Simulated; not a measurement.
Records of electronic-structure calculations.

## How much does Sb in Mo(100), 2x2 scatter?

The cell holds 72 atoms: 71 Mo and 1 Sb. Its edges and angles: a = 6.294 Å, b = 6.294 Å, c = 28.323 Å, α = 90.0°, β = 90.0°, γ = 90.0°. It derives from Mo. Regions: lead, 40 atoms (40 Mo); scattering region, 32 atoms (31 Mo and 1 Sb). The structure is stacked along c, and the current runs across the ab planes.

```
method                                                          : plane-wave DFT, PBE, PAW files; ballistic transport by layer matching (Landauer), zero bias; PAW set soft_1 (and 1 further level or step)
program                                                         : unnamed code
settings of one run                                             : cutoff 420 eV, 4×4×1 k-mesh, Fermi-Dirac occupations, smearing width 0.1 eV, face Mo(100), defect Sb, site substitutional, lateral cell 2x2, PAW set soft 1
cost                                                            : 1 run, 8.4 min in all on 4 threads of Arm Neoverse V1, shared host (the runs of this entry)
notes                                                           : This run has no spin polarisation although its electron count is odd.
share of channels that pass, rigid                              : 0.679
area resistance, rigid                                          : 0.363 fΩ m²
resistivity per at.% from the area resistance, times 3/4, rigid : 6.92 µΩ cm
```

The plane of defects adds 0.36 fΩ m². Scaled to one atomic per cent that is 9.2 µΩ cm as it stands and 6.9 with the factor 3/4 for isotropic scattering on a spherical Fermi surface; with the reflection in place of the resistance taken as linear in the density it would be 4.7. These are rough estimates of the dilute value, not bounds. One Sb in each 2x2 cell reflects 32 % of the lead's channels.

[Logs are printed without paths, hosts, clocks, repeated set-up lines and the standing remarks that a program may print on its own settings, such as how far it seeks lower states.]

[Hosts, paths, dates, database ids (printed as entryN), source tags and the programs' standing remarks are cut or masked in the printed files.]
